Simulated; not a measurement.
**LaH3 (model cell, started as ReO3 type): following an unstable mode**

Which phase does LaH3 (model cell, started as ReO3 type) fall into along its unstable mode, and how much energy does it gain?

Method: DFT PBE, scalar-relativistic, plane waves, PAW.

The structure was built from a prototype and need not be the compound's stable phase.

### 1. Starting point

It takes space group Pm-3m (No. 221, cubic). Conventional cell: a = 4.631 Å, b = 4.631 Å, c = 4.631 Å, α = 90.00°, β = 90.00°, γ = 90.00°. Nearest to La lie 6 H at 2.32 Å. H has 2 La at 2.32 Å nearest. Farther neighbours are not listed.

### 2. Response at finite wavevector

The cell comes from relaxations at this level that are not shown. Stability and thermal properties need the whole zone. Linear response on a 4×4×4 q mesh gives force constants as far as a supercell of that size would, and the tensors from the zone-centre run are typed in so that the long-range dipole term is interpolated apart.

input.yaml reads:

```yaml
crystal:
  lattice:
    - [4.6307254112, 0.0, 0.0]
    - [0.0, 4.6307254112, 0.0]
    - [0.0, 0.0, 4.6307254112]
  atoms:
    - { symbol: La, position: [0.0, 0.0, 0.0] }
    - { symbol: H, position: [0.5, 0.0, 0.0] }
    - { symbol: H, position: [0.0, 0.5, 0.0] }
    - { symbol: H, position: [0.0, 0.0, 0.5] }
kpoints:
  mp_grid: { grid: [8, 8, 8] }
hamiltonian:
  xc: pbe
scf:
  occupations: { method: fixed }
output:
  eigenvalues: true
phonons:
  method: dfpt
  qmesh: [4, 4, 4]
  temperatures: { t_max: 1000, t_step: 50 }
  qpath:
    path:
      - [[0.0, 0.0, 0.0], [0.0, 0.5, 0.0], [0.5, 0.5, 0.0], [0.0, 0.0, 0.0], [0.5, 0.5, 0.5], [0.0, 0.5, 0.0]]
      - [[0.5, 0.5, 0.5], [0.5, 0.5, 0.0]]
    npoints: 10
  non_analytic_term:
    high_frequency_dielectric_tensor: [[3.1192, 0.0, 0.0], [0.0, 3.1192, 0.0], [0.0, 0.0, 3.1192]]
    born_effective_charges:
      - { species: La, tensor: [[3.2115, 0.0, 0.0], [0.0, 3.2115, 0.0], [0.0, 0.0, 3.2115]] }
      - { species: H, tensor: [[-1.8968, 0.0, 0.0], [0.0, -0.6573, 0.0], [0.0, 0.0, -0.6573]] }
      - { species: H, tensor: [[-0.6573, 0.0, 0.0], [0.0, -1.8968, 0.0], [0.0, 0.0, -0.6573]] }
      - { species: H, tensor: [[-0.6573, 0.0, 0.0], [0.0, -0.6573, 0.0], [0.0, 0.0, -1.8968]] }
    source: "zone-centre run at this cell"
```

The run is started by

```bash
$ dft run input.yaml --threads 4 --pin off --max-ram 7168MiB --backend cpu --events-out ev --progress --plain --runs-dir out
```

Numbers of over 12 decimals in the logs are rounded to 6 here.

Output:

```text
Engine: dft, aarch64-unknown-linux-gnu
Pseudopotentials: kind: paw
Pseudopotential: La, paw, valence charge 11, recommended cutoff 420 eV (normal), La.paw
Pseudopotential: H, paw, valence charge 1, recommended cutoff 420 eV (normal), H.paw
Functional definition: PBE
  parameter kappa = 0.804
  parameter beta = 0.066725
  exchange = pbe_x(kappa = kappa, mu = beta*pi^2/3)
  correlation = pbe_c(beta = beta)
Crystal: 4 atoms, lattice volume = 99.300 Å³
Basis set: ecut = 420 eV, 1935 PW (Γ), exchange–correlation on 64×64×64 points (8 copies of the dense FFT grid, shifted against one another)
Bands: 11, of which v1, the nominal top of the filled ones, is band 7 counted from 1 (6 counted from 0)
Symmetry: 48 space group operations
k-points: 35 of 512
Non-local potential: La, projectors of the file, l = 0: 3, l = 1: 2, l = 2: 2, l = 3: 3
Non-local potential: H, projectors of the file, l = 0: 2, l = 1: 1
PAW form: soft (Blöchl's): semilocal exchange-correlation on the pseudo side does not see the compensation charge
PAW one-centre angular grid: La, 590 points (default); XC on 64 Gauss nodes
PAW one-centre angular grid: H, 110 points (default); XC on 64 Gauss nodes
Initial density: superposition of atomic densities (neutral atoms: chi_scale 0, normalization atom), corrected by the library's trained network
Initial wavefunctions: pseudopotential atomic-orbital guess
Functional: x = pbe(κ = 0.804, μ = 0.219515), c = pbe(β = 0.066725)
SCF iter   1: F=—  HF=-6298.239730 eV  |F-HF|=—  |Δ(HF+E_count)|=         —  Δρ=7.32e-3  dr2=6.16e-2  ethr=1.77e-3  ⟨swp⟩=3.1  Hψ=1838  notcnv=0  defer=2
preconditioner: auto → Resta (q_TF=auto, 1.968 Å⁻¹)  ε∞=5.1  [insulator: Δε(μ)=2.283 eV  Ē_g=4.520 eV  n_scr=18 (ndim 8)  ℏωp=9.1 eV  f_vac=0.145  ε∞_Penn≈5.1  vacuum switching on, ρ_ref=1.5e-3 e/Å³]
SCF iter   2: F=—  HF=-6298.223978 eV  |F-HF|=—  |Δ(HF+E_count)|=   1.58e-2  Δρ=2.84e-3  dr2=1.20e-2  ethr=4.40e-4  ⟨swp⟩=3.8  Hψ=1022  notcnv=0  defer=31
SCF iter   3: F=—  HF=-6298.222455 eV  |F-HF|=—  |Δ(HF+E_count)|=   1.52e-3  Δρ=8.46e-4  dr2=2.02e-3  ethr=8.54e-5  ⟨swp⟩=2.5  Hψ=598  notcnv=0  defer=46
SCF iter   4: F=—  HF=-6298.222664 eV  |F-HF|=—  |Δ(HF+E_count)|=   2.08e-4  Δρ=1.99e-4  dr2=7.90e-5  ethr=1.45e-5  ⟨swp⟩=2.7  Hψ=624  notcnv=0  defer=55
SCF iter   5: F=—  HF=-6298.222817 eV  |F-HF|=—  |Δ(HF+E_count)|=   1.54e-4  Δρ=6.40e-5  dr2=5.81e-6  ethr=5.64e-7  ⟨swp⟩=2.3  Hψ=654  notcnv=0  defer=56
SCF iter   6: F=—  HF=-6298.222834 eV  |F-HF|=—  |Δ(HF+E_count)|=   1.62e-5  Δρ=1.17e-5  dr2=2.56e-7  ethr=4.15e-8  ⟨swp⟩=2.5  Hψ=641  notcnv=0  defer=20
SCF iter   7: F=—  HF=-6298.222835 eV  |F-HF|=—  |Δ(HF+E_count)|=   1.16e-6  Δρ=2.93e-6  dr2=9.71e-9  ethr=1.83e-9  ⟨swp⟩=2.0  Hψ=497  notcnv=0  defer=1
SCF iter   8: F=—  HF=-6298.222835 eV  |F-HF|=—  |Δ(HF+E_count)|=   6.75e-8  Δρ=4.34e-7  dr2=2.35e-10  ethr=6.93e-11  ⟨swp⟩=2.0  Hψ=534  notcnv=0  defer=1
SCF iter   9: F=-6298.222835 eV  HF=-6298.222835 eV  |F-HF|=5.64e-11  |Δ(HF+E_count)|=   2.01e-9  Δρ=8.29e-8  dr2=5.71e-12  ethr=1.00e-12  ⟨swp⟩=5.6  Hψ=2469  notcnv=0
SCF 1 converged in 9 iterations: F = -6298.222835 eV  dr2 = 5.71e-12
  greatest PAW one-centre occupation: 0.973 electrons in one spin orbital (limit 2), on the La atom at site 0 (counted from 0), in its partial waves of l = 0
NSCF: frozen V_eff on 35 k-points
NSCF: frozen V_eff on 125 k-points
DFPT response loops at q = (0, 0, 0) (fractional): preconditioner auto → none (the input reference at scf.mixing.eps_inf says where Resta's filter doesn't serve); β = 0.50; Broyden in place of MSR1
NSCF: frozen V_eff on 400 k-points
DFPT response loops at q = (0, 0, 0.25) (fractional): mixed as the last ones told, above
NSCF: frozen V_eff on 250 k-points
DFPT response loops at q = (0, 0, -0.5) (fractional): mixed as the last ones told, above
NSCF: frozen V_eff on 640 k-points
DFPT response loops at q = (0, 0.25, 0.25) (fractional): mixed as the last ones told, above
NSCF: frozen V_eff on 400 k-points
DFPT response loops at q = (0, 0.25, -0.5) (fractional): mixed as the last ones told, above
NSCF: frozen V_eff on 250 k-points
DFPT response loops at q = (0, -0.5, -0.5) (fractional): mixed as the last ones told, above
NSCF: frozen V_eff on 1024 k-points
DFPT response loops at q = (0.25, 0.25, 0.25) (fractional): mixed as the last ones told, above
NSCF: frozen V_eff on 640 k-points
DFPT response loops at q = (0.25, 0.25, -0.5) (fractional): mixed as the last ones told, above
NSCF: frozen V_eff on 400 k-points
DFPT response loops at q = (0.25, -0.5, -0.5) (fractional): mixed as the last ones told, above
NSCF: frozen V_eff on 250 k-points
DFPT response loops at q = (-0.5, -0.5, -0.5) (fractional): mixed as the last ones told, above
SCF converged after 9 iterations
Free energy (F): -6298.222835 eV
Harris-Foulkes:  -6298.222835 eV  (|F-HF|=5.64e-11)
Internal energy: -6298.222835 eV  (E = F + TS)
E sigma→0 (E₀):  -6298.222835 eV
Fermi energy:    0.765090 eV
--- Per-component energies (eV) ---
  E_band       = -150.419345
  E_kinetic    = 229.224186
  E_local      = -731.428249  (includes V_loc(G=0)·N_el)
  E_nonlocal   = 101.055828
  E_hartree    = 248.618743
  E_xc         = -164.527509
  E_vxc        = -179.675630  (∫ρ·V_xc dr)
  E_paw        = -5418.868563  (= ΣΔE_a)
  E_vpaw       = -66.829240  (= ΣTr[D̂ρ^β])
  E_aug_tail   = -0.003717  (compensation charges beyond the density's cutoff)
  E_ewald      = -562.293553
  E_smearing   = -0.000000  (= −TS)
  E_closure    = 0.000000  (closes the sum)
  Σ components = -6298.222835   (vs F -6298.222835, Δ=0.00e0)
--- Band table (eV; the first three rows and the last of 35) ---
  k-point 0: bands = [... 3 lower, -14.3197, -1.8632, -1.2082, -1.2082, 3.9834, 3.9834, 3.9834, 4.0046]
  k-point 1: bands = [... 3 lower, -14.3185, -1.7712, -1.1973, -1.0607, 3.9757, 3.9858, 3.9871, 3.9871]
  k-point 2: bands = [... 3 lower, -14.3157, -1.6185, -1.1705, -0.5729, 3.9364, 3.9564, 3.9932, 3.9932]
  k-point 34: bands = [... 3 lower, -14.4902, 0.7651, 0.7651, 0.7651, 3.3175, 3.3175, 3.3175, 3.9511]
--- Phonons (Γ-DFPT): 3 representative perturbations + reference (Σ response iterations 9) ---
  ASR residual: 1.078e-4 → 0.000e0 eV/Å²; symmetrization residual: 1.083e-7 eV/Å²
  ASR residual per site (eV/Å²): 1.08e-4 1.49e-5 1.49e-5 1.49e-5
  Γ frequencies (cm⁻¹): -254.33 -254.33 -254.33 0.00 0.00 0.00 46.31 46.31 46.31 1140.25 1140.25 1140.25
--- Phonons (arbitrary-q DFPT): 10 irreducible q on the 4×4×4 mesh ---
  q = [0.0000, 0.0000, 0.0000] (star 1, of the zone-centre solve; hermiticity 4.53e-8, symmetrization 1.58e-12): -254.33 -254.33 -254.33 -0.00 0.00 0.00 46.31 46.31 46.31 1140.25 1140.25 1140.25
  q = [0.0000, 0.0000, 0.2500] (star 6, 7 solved perturbations in 1240 linear systems a pass and spin channel, the states on 200 of 512 k-point pairs; hermiticity 2.96e-8, symmetrization 1.66e-13): -204.23 -204.23 -189.46 -20.21 -20.21 79.09 224.70 224.70 403.22 1139.84 1139.84 1429.23
  q = [0.0000, 0.0000, -0.5000] (star 3, 7 solved perturbations in 775 linear systems a pass and spin channel, the states on 125 of 512 k-point pairs; hermiticity 2.73e-8, symmetrization 6.38e-10): -200.16 -200.16 -92.74 -28.21 -28.21 104.92 338.60 338.60 456.46 1139.42 1139.42 1470.03
  q = [0.0000, 0.2500, 0.2500] (star 12, 7 solved perturbations in 1960 linear systems a pass and spin channel, the states on 320 of 512 k-point pairs; hermiticity 4.23e-8, symmetrization 1.73e-14): -163.27 -29.14 49.23 79.02 154.37 157.65 200.97 237.03 480.61 1139.47 1254.51 1448.08
  q = [0.0000, 0.2500, -0.5000] (star 12, 12 solved perturbations on 200 of 512 k-point pairs; hermiticity 2.85e-8, symmetrization 1.09e-8): -43.80 -35.97 35.85 106.40 148.16 191.42 292.91 333.31 533.14 1139.09 1281.25 1482.53
  q = [0.0000, -0.5000, -0.5000] (star 3, 7 solved perturbations in 775 linear systems a pass and spin channel, the states on 125 of 512 k-point pairs; hermiticity 1.43e-8, symmetrization 5.11e-9): -40.24 92.48 92.48 136.80 259.61 259.61 327.94 327.94 581.88 1138.76 1340.81 1505.29
  q = [0.2500, 0.2500, 0.2500] (star 8, 3 solved perturbations in 1088 linear systems a pass and spin channel, the states on 512 of 512 k-point pairs; hermiticity 2.81e-8, symmetrization 4.43e-14): -148.79 12.80 12.80 88.25 88.25 91.66 382.44 382.44 493.80 1254.34 1254.34 1465.80
  q = [0.2500, 0.2500, -0.5000] (star 12, 7 solved perturbations in 1960 linear systems a pass and spin channel, the states on 320 of 512 k-point pairs; hermiticity 3.13e-8, symmetrization 3.22e-9): -88.99 14.25 84.52 87.04 107.01 182.46 398.87 464.19 533.56 1254.18 1295.80 1495.48
  q = [0.2500, -0.5000, -0.5000] (star 6, 7 solved perturbations in 1240 linear systems a pass and spin channel, the states on 200 of 512 k-point pairs; hermiticity 2.03e-8, symmetrization 1.33e-9): 82.64 90.56 90.56 133.40 142.98 142.98 480.93 480.93 566.29 1270.79 1340.73 1516.71
  q = [-0.5000, -0.5000, -0.5000] (star 1, 3 solved perturbations in 275 linear systems a pass and spin channel, the states on 125 of 512 k-point pairs; hermiticity 7.76e-9, symmetrization 3.87e-9): 121.10 121.10 121.10 129.91 129.91 129.91 550.23 550.23 550.23 1340.65 1340.65 1534.21
  sum rule: each row above includes the acoustic sum rule's correction from the zone centre's row sums; it moved no ω² by more than (2.00 cm⁻¹)²
  mesh force constants: q→R imaginary residual 4.02e-43; ASR residual 1.078e-4 → 0.000e0 eV/Å²; symmetrization residual 5.329e-15 eV/Å²
  interpolated dispersion: 63 rows × 12 modes
  density of states and harmonic sums: on the 16×16×16 q-mesh, interpolated from the force constants of a 4×4×4 supercell (with the dipole–dipole term of supplied tensors)
  largest difference from the sums on the solved wave vectors: F 1.02e-2 eV, S 1.62e-5 and C_V 6.70e-6 eV/K
  zero-point energy: 0.342837 eV/cell   skipped modes (ω ≤ 0): 325, of them read as no rigid motion or as one in doubt: 322 (1.875e0 modes/cell left out, lowest -254.33 cm⁻¹)   left out of the sums: 1.56e-1 of the cell's modes: C_V's classical limit lies that fraction below 3 k_B per atom; for a crystal, a wire or a layer, F and S can be off by more, and a phonons.interpolated_qmesh denser along its periods is the remedy for the sampling
```

Wall time 3.6 min (4 threads of Arm Neoverse V2, shared host); peak memory 1.5 GiB.

Reading the cycles: dr2 is the Hartree energy of the density residual (eV), the measure of convergence; HF is the Harris–Foulkes estimate of the energy, which meets the free energy F at convergence.

This step gave:

```yaml
gap_on_the_k_mesh: 2.199 eV
volume_per_atom: 24.82 Å³
sum_rule_residual_before_enforcement: 1.08e-4 eV/Å²
lowest_frequency_on_the_path: -254.3 cm⁻¹
point_group: m-3m
highest_frequency_on_the_path_or_at_a_solved_wavevector: 1534 cm⁻¹
highest_optical_mode_at_the_zone_centre_no_lo_to_term: 1140 cm⁻¹
lowest_optical_zone_centre_mode: -254.3 cm⁻¹
lowest_mode_on_the_q_mesh_acoustic_modes_at_gamma_apart: -254.3 cm⁻¹
```

Frequencies (cm⁻¹) solved at each irreducible wavevector; negative means imaginary. Frequencies by wavevector, by row:

| q in reciprocal lattice units | star | mode 1 | mode 2 | mode 3 | mode 4 | mode 10 | mode 11 | mode 12 |
| --- | --- | --- | --- | --- | --- | --- | --- | --- |
| 0 0 0 | 1 | -254.3 | -254.3 | -254.3 | 0 | 1140 | 1140 | 1140 |
| 0 0 0.25 | 6 | -204.2 | -204.2 | -189.5 | -20.2 | 1140 | 1140 | 1429 |
| 0 0 -0.5 | 3 | -200.2 | -200.2 | -92.7 | -28.2 | 1139 | 1139 | 1470 |
| 0 0.25 0.25 | 12 | -163.3 | -29.1 | 49.2 | 79 | 1140 | 1254 | 1448 |
| 0 0.25 -0.5 | 12 | -43.8 | -36 | 35.9 | 106.4 | 1139 | 1281 | 1482 |
| 0 -0.5 -0.5 | 3 | -40.2 | 92.5 | 92.5 | 136.8 | 1139 | 1341 | 1505 |
| 0.25 0.25 0.25 | 8 | -148.8 | 12.8 | 12.8 | 88.2 | 1254 | 1254 | 1466 |
| 0.25 0.25 -0.5 | 12 | -89 | 14.2 | 84.5 | 87 | 1254 | 1296 | 1496 |
| 0.25 -0.5 -0.5 | 6 | 82.6 | 90.6 | 90.6 | 133.4 | 1271 | 1341 | 1517 |
| -0.5 -0.5 -0.5 | 1 | 121.1 | 121.1 | 121.1 | 129.9 | 1341 | 1341 | 1534 |

Interpolated from a 4×4×4 q mesh, with the LO-TO term (at Γ the limit along the path; where Γ stands inside the path, tables give the limit on arrival). Phonon branches along the path, in cm⁻¹:

| point | branch 1 | branch 2 | branch 3 | branch 4 | branch 9 | branch 10 | branch 11 | branch 12 |
| --- | --- | --- | --- | --- | --- | --- | --- | --- |
| Γ | -254 | -254 | -254 | 0 | 321 | 1140 | 1140 | 1384 |
| halfway | -204 | -204 | -190 | -20 | 403 | 1140 | 1140 | 1429 |
| X | -200 | -200 | -93 | -28 | 456 | 1139 | 1139 | 1470 |
| halfway | -44 | -36 | 36 | 106 | 533 | 1139 | 1281 | 1482 |
| M | -40 | 92 | 92 | 137 | 582 | 1139 | 1341 | 1505 |
| halfway | -163 | -29 | 49 | 79 | 481 | 1140 | 1254 | 1448 |
| Γ | -254 | -254 | -254 | 0 | 321 | 1140 | 1140 | 1384 |
| halfway | -149 | 13 | 13 | 88 | 494 | 1254 | 1254 | 1466 |
| R | 121 | 121 | 121 | 130 | 550 | 1341 | 1341 | 1534 |
| halfway | -89 | 14 | 84 | 87 | 534 | 1254 | 1296 | 1496 |
| X | -200 | -200 | -93 | -28 | 456 | 1139 | 1139 | 1470 |
| jump to R | 121 | 121 | 121 | 130 | 550 | 1341 | 1341 | 1534 |
| halfway | 83 | 91 | 91 | 133 | 566 | 1271 | 1341 | 1517 |
| M | -40 | 92 | 92 | 137 | 582 | 1139 | 1341 | 1505 |

Symmetry leaves 10 wavevectors to solve. The lowest mode among them, the acoustic zeros apart, lies at Γ and is imaginary, 254.3i cm⁻¹, so the energy falls along it.

### 3. The mode frozen in, largest atomic shift 0 Å

The mode followed lies at q = (0, 0, -0.5) with frequency 200.2i cm⁻¹ and is 2-fold degenerate, one of the unstable modes though not the softest. At small amplitude the distorted cell has space group no. 51 by a symmetry search on the positions. The undistorted cell that holds it gives the zero of energy on the same k mesh.

System of this step: LaH3 (model cell, started as ReO3 type). It takes space group Pm-3m (No. 221, cubic). The conventional cell has a = 4.631 Å, b = 4.631 Å, c = 4.631 Å, α = 90.00°, β = 90.00°, γ = 90.00°. Nearest to La lie 6 H at 2.32 Å. Nearest to H lie 2 La at 2.32 Å. Nearest to H lie 2 La at 2.32 Å. Farther neighbours are not listed.

input.yaml reads:

```yaml
crystal:
  lattice:
    - [4.6307254112, 0.0, 0.0]
    - [0.0, 4.6307254112, 0.0]
    - [0.0, 0.0, 9.2614508224]
  atoms:
    - { symbol: La, position: [0.0, 0.0, 0.0] }
    - { symbol: La, position: [0.0, 0.0, 0.5] }
    - { symbol: H, position: [0.5, 0.0, 0.0] }
    - { symbol: H, position: [0.5, 0.0, 0.5] }
    - { symbol: H, position: [0.0, 0.5, 0.0] }
    - { symbol: H, position: [0.0, 0.5, 0.5] }
    - { symbol: H, position: [0.0, 0.0, 0.25] }
    - { symbol: H, position: [0.0, 0.0, 0.75] }
kpoints:
  mp_grid: { grid: [6, 6, 4] }
hamiltonian:
  xc: pbe
scf:
  occupations: { method: gaussian, width: 0.02 }
output:
  forces: true
  stress: true
  eigenvalues: true
```

Output:

```text
[...]
Crystal: 8 atoms, lattice volume = 198.599 Å³
Basis set: ecut = 420 eV, 3871 PW (Γ), exchange–correlation on 64×64×128 points (8 copies of the dense FFT grid, shifted against one another)
Bands: 22, of which v1, the nominal top of the filled ones, is band 14 counted from 1 (13 counted from 0)
Symmetry: 32 space group operations
[...]
k-points: 30 of 144
[...]
k-point 0: bands = [... 10 lower, -1.2081, -1.2081, -1.1316, 0.4532, 3.8708, 3.9280, 3.9841, 3.9841, ... 4 higher]
  k-point 1: bands = [... 10 lower, -1.1972, -1.1430, -1.0606, 0.1007, 3.8865, 3.9367, 3.9764, 3.9864, ... 4 higher]
  k-point 2: bands = [... 10 lower, -1.1704, -1.1704, -0.5728, -0.5728, 3.9370, 3.9370, 3.9570, 3.9570, ... 4 higher]
  k-point 29: bands = [... 10 lower, 0.6937, 0.6937, 0.6937, 0.6937, 3.1239, 3.1239, 3.7183, 3.7183, ... 4 higher]
[key lines of the parts left out:]
SCF converged after 7 iterations
Free energy (F): -12596.445173 eV
Fermi energy:    1.864413 eV
P = ⅓ Tr σ = -0.0026 GPa (-0.026 kbar)
```

The job ended after 1.7 s (4 threads; peak memory 0.52 GiB).

Numbers from this step:

| Item | Value |
| --- | --- |
| pressure | -0.002575 GPa |
| gap on the k-mesh | 2.198 eV |
| energy from the undistorted cell | 0 meV/atom |

At this level the gap is 2.20 eV on the k-mesh of the self-consistent run, which can miss the band edges.

### 4. The mode frozen in, largest atomic shift 0.32 Å

The atoms are moved along the unstable eigenvector, the largest shift by 0.32 Å, with the cell fixed.

input.yaml, the sections that differ from step 3:

```yaml
crystal:
  lattice:
    - [4.6307254112, 0.0, 0.0]
    - [0.0, 4.6307254112, 0.0]
    - [0.0, 0.0, 9.2614508224]
  atoms:
    - { symbol: La, position: [-0.0002675469, 0.0, 0.0] }
    - { symbol: La, position: [0.0002675469, 0.0, 0.5] }
    - { symbol: H, position: [0.5004751027, 0.0, 0.0] }
    - { symbol: H, position: [0.4995248973, 0.0, 0.5] }
    - { symbol: H, position: [0.0691036439, 0.5, 0.0] }
    - { symbol: H, position: [-0.0691036439, 0.5, 0.5] }
    - { symbol: H, position: [0.0, 0.0, 0.25] }
    - { symbol: H, position: [0.0, 0.0, 0.75] }
# kpoints, hamiltonian, scf, output: as in step 3
```

Output:

```text
[...]
Crystal: 8 atoms, lattice volume = 198.599 Å³
Basis set: ecut = 420 eV, 3871 PW (Γ), exchange–correlation on 64×64×128 points (8 copies of the dense FFT grid, shifted against one another)
Bands: 22, of which v1, the nominal top of the filled ones, is band 14 counted from 1 (13 counted from 0)
Symmetry: 8 space group operations
[...]
k-points: 48 of 144
[...]
k-point 0: bands = [... 10 lower, -1.2166, -1.0924, -1.0185, 0.4415, 3.8410, 3.8936, 3.9436, 3.9466, ... 4 higher]
  k-point 1: bands = [... 10 lower, -1.0992, -1.0534, -1.0303, 0.0895, 3.8536, 3.9021, 3.9364, 3.9468, ... 4 higher]
  k-point 2: bands = [... 10 lower, -1.0587, -1.0587, -0.5821, -0.5821, 3.8984, 3.8984, 3.9226, 3.9226, ... 4 higher]
  k-point 47: bands = [... 10 lower, 0.5642, 0.5642, 0.7160, 0.7160, 3.2580, 3.2580, 3.7000, 3.7000, ... 4 higher]
[key lines of the parts left out:]
SCF converged after 7 iterations
Free energy (F): -12596.450879 eV
Fermi energy:    1.869742 eV
P = ⅓ Tr σ = -0.3542 GPa (-3.542 kbar)
```

It took 2.8 s on 4 threads; peak memory 0.57 GiB.

Numbers from this step:

```yaml
pressure: -0.3542 GPa
gap_on_the_k_mesh: 2.165 eV
energy_from_the_undistorted_cell: -0.713 meV/atom
```

The energy, extrapolated to zero smearing, is -0.71 meV/atom against the undistorted cell.

The run ends at a pressure of -0.35 GPa, with forces up to 0.031 eV/Å.

### 5. Energy along the mode, all amplitudes (two of the runs are shown above)

An imaginary frequency means negative curvature, so the energy should fall and then rise again as anharmonic terms take over.

This step gave:

```yaml
depth_at_the_lowest_point_sampled: 0.713 meV/atom
largest_atomic_shift_at_that_point: 0.32 Å
```

Table of energy from the parent by largest atomic shift:

| largest atomic shift (Å) | energy from the parent (meV/atom) |
| --- | --- |
| 0.000 | 0 |
| 0.040 | -0.03 |
| 0.080 | -0.117 |
| 0.140 | -0.325 |
| 0.220 | -0.633 |
| 0.320 | -0.713 |
| 0.450 | 0.62 |
| 0.600 | 5.84 |

Displacement at unit largest shift by atom:

| atom | x (Å) | y (Å) | z (Å) | size |
| --- | --- | --- | --- | --- |
| La1 | 0.00 | 0.00 | 0.00 | 0.00 |
| La2 | 0.00 | 0.00 | 0.00 | 0.00 |
| H3 | 0.01 | 0.00 | 0.00 | 0.01 |
| H4 | -0.01 | 0.00 | 0.00 | 0.01 |
| H5 | 1.00 | 0.00 | 0.00 | 1.00 |
| H6 | -1.00 | 0.00 | 0.00 | 1.00 |
| H7 | 0.00 | 0.00 | 0.00 | 0.00 |
| H8 | 0.00 | 0.00 | 0.00 | 0.00 |

The lowest of the steps tried is at 0.32 Å, 0.713 meV/atom below the parent; the bottom of the well need not coincide with a step.

(Continued in part 2 of 3.)

[Logs are printed without paths, hosts, clocks, repeated set-up lines and the standing remarks that a program may print on its own settings, such as how far it seeks lower states.]

[Hosts, paths, dates, database ids (printed as entryN), source tags and the programs' standing remarks are cut or masked in the printed files.]
